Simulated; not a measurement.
# 1T-BiTeI bilayer, AA: dipole of the cell against applied field, fitted and tested on a withheld row

System: 1T-BiTeI bilayer, AA, 2 I, 2 Bi and 2 Te in the cell. Cell as run: a = 4.343, b = 4.343, c = 28.692 Å, angles 90.0, 90.0, 120.0°, 6 atoms. From the study “1T-BiTeI bilayer (AA) in a perpendicular field”.

Method: plane-wave DFT, PBE-D3(BJ), built-in PAW; response to a field along the normal, atoms held. Semilocal functionals give gaps that are too small, and excitons are not included. The field series itself is without spin-orbit coupling.

Results; the value marked ? is withheld:

```csv
applied field (V/Å),dipole of the cell (e·Å)
-0.3,-0.2616
-0.1,-0.0399
0,0.0706
0.1,?
0.5,0.6223
```

Choose a law, fit it, and give the withheld dipole of the cell (applied field = 0.1 V/Å).

**Law.** In a weak field the induced dipole is proportional to the field, so the points should lie on a straight line whose intercept is the permanent dipole. In symbols, p = c0 + c1 F, with dipole of the cell in e·Å.

**Fit.** Least squares on 4 rows: the means are 0.025 for F and 0.09785 for the value; the sums about the means are Sxx = 0.3475 and Sxy = 0.383835. So c1 = Sxy/Sxx = 1.10456 and c0 = 0.09785 − c1 × 0.025 = 0.070236.

```csv
applied field (V/Å),computed,fit,computed − fit
-0.3,-0.2616,-0.26113,-0.00047
-0.1,-0.0399,-0.04022,0.00032
0,0.0706,0.07024,0.00036
0.5,0.6223,0.62252,-0.00022
```

The slope, 1.1 e Å²/V, is the response of the cell; times 14.40 eV Å it is a polarisability volume α of 15.9 Å³. Over the cell's area of 16.33 Å², 4πα/A = 12.2 Å, which in a slab model is d (1 − 1/ε).

**Prediction.** At applied field = 0.1 V/Å the law predicts 0.18069 e·Å. The computed value is 0.1811 e·Å, 0.00041 above the prediction (0.2 % of it). The row lies between fitted rows, so this is an interpolation. The miss is about equal to the rms residual of the fit, 0.00035.

Measured cost of this study's runs, whether or not they are used above (PBE-D3(BJ), BiTeI, 6 atoms, k-mesh 12×12×1, cutoff 420 eV), all on 4 threads of Arm Neoverse V1, shared host:

| run | runs | wall time |
| --- | --- | --- |
| SCF, bands and DOS | 2 | 52 to 57 s each |
| SCF and bands | 3 | 44 to 47 s each |

[Logs are printed without paths, hosts, clocks, repeated set-up lines and the standing remarks that a program may print on its own settings, such as how far it seeks lower states.]

[Hosts, paths, dates, database ids (printed as entryN), source tags and the programs' standing remarks are cut or masked in the printed files.]

[Maps of the electrostatic potential energy from the program leave out the sawtooth potential of an applied field or a dipole correction, so their vacuum need not be flat; planar profiles and work functions include it.]
